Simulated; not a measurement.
## CaO (001) on Ta(100): work function and capacitance: cost of one run

Plane-wave DFT, PBEsol, built-in PAW. The cell holds 11 atoms.

Input file input.yaml:

```yaml
crystal:
  lattice:
    - [3.40118362, 0.0, 0.0]
    - [0.0, 3.40118362, 0.0]
    - [0.0, 0.0, 31.7656327406]
  atoms:
    - { symbol: Ta, position: [0.0, 0.0, 0.2833250662] }
    - { symbol: Ta, position: [0.5, 0.5, 0.3343049475] }
    - { symbol: Ta, position: [0.0, 0.0, 0.3827685441] }
[... 2 atom lines left out ...]
    - { symbol: Ca, position: [0.5, 0.5, 0.5468052412] }
    - { symbol: O, position: [0.0, 0.0, 0.5455661342] }
    - { symbol: Ca, position: [0.0, 0.0, 0.6218773643] }
    - { symbol: O, position: [0.5, 0.5, 0.6215117294] }
    - { symbol: Ca, position: [0.5, 0.5, 0.6955734707] }
    - { symbol: O, position: [0.0, 0.0, 0.6938934803] }
kpoints:
  mp_grid: { grid: [10, 10, 1] }
hamiltonian:
  xc: pbesol
scf:
  occupations: { method: fermi_dirac, width: 0.1 }
  convergence: { dr2_threshold: 1.0e-10 }
efield:
  axis: 3
  dipole_correction: true
  ramp_position: 0.97
  ramp_width: 0.06
  amplitude: 0.1
relax:
  f_tol: 0.001
  max_steps: 60
  constraints: [{ sites: [0, 1] }]
output:
  write_potential: true
  write_density: true
  volumetric_format: npy
```

Command:

```console
$ dft run input.yaml --threads 4 --pin off --max-ram 8192MiB --backend cpu --events-out ev --progress --plain --runs-dir out
```

The cutoff in use is 420 eV. For reference, a run of the same kind (7 atoms, 21 k-points, 49 bands and 6,103 plane waves; 62 SCF cycles) took 54 s and 0.7 GiB on the same hardware.

What time and memory should one allow on 4 threads of Arm Neoverse V1, shared host?

A cutoff of 420 eV is a sphere of radius 10.5 Å⁻¹, so a cell of 367 Å³ holds about V·G³/6π² = 7,181 plane waves. At two electrons a band, the 113 electrons need 57 bands, and 11 more are carried. Symmetry cuts the 10×10×1 mesh from 100 to 21 points. The run has 21 k-points, 68 bands and 7,207 plane waves. Taking the work of a cycle as k-points × spins × bands × plane waves, that is 1.6 times the reference, or 89 s at the reference's 62 cycles. The run needed 81 SCF cycles over 6 ionic steps, which makes it about 1.9 min. One copy of the wavefunctions takes 0.15 GiB at 16 bytes a coefficient, against 0.094 GiB in the reference; grids, projectors and work arrays come on top. Measured: about 2.1 min, with a peak of 0.93 GiB. The estimate holds within 25 %.

[Logs are printed without paths, hosts, clocks, repeated set-up lines and the standing remarks that a program may print on its own settings, such as how far it seeks lower states.]

[Hosts, paths, dates, database ids (printed as entryN), source tags and the programs' standing remarks are cut or masked in the printed files.]

[Maps of the electrostatic potential energy from the program leave out the sawtooth potential of an applied field or a dipole correction, so their vacuum need not be flat; planar profiles and work functions include it.]
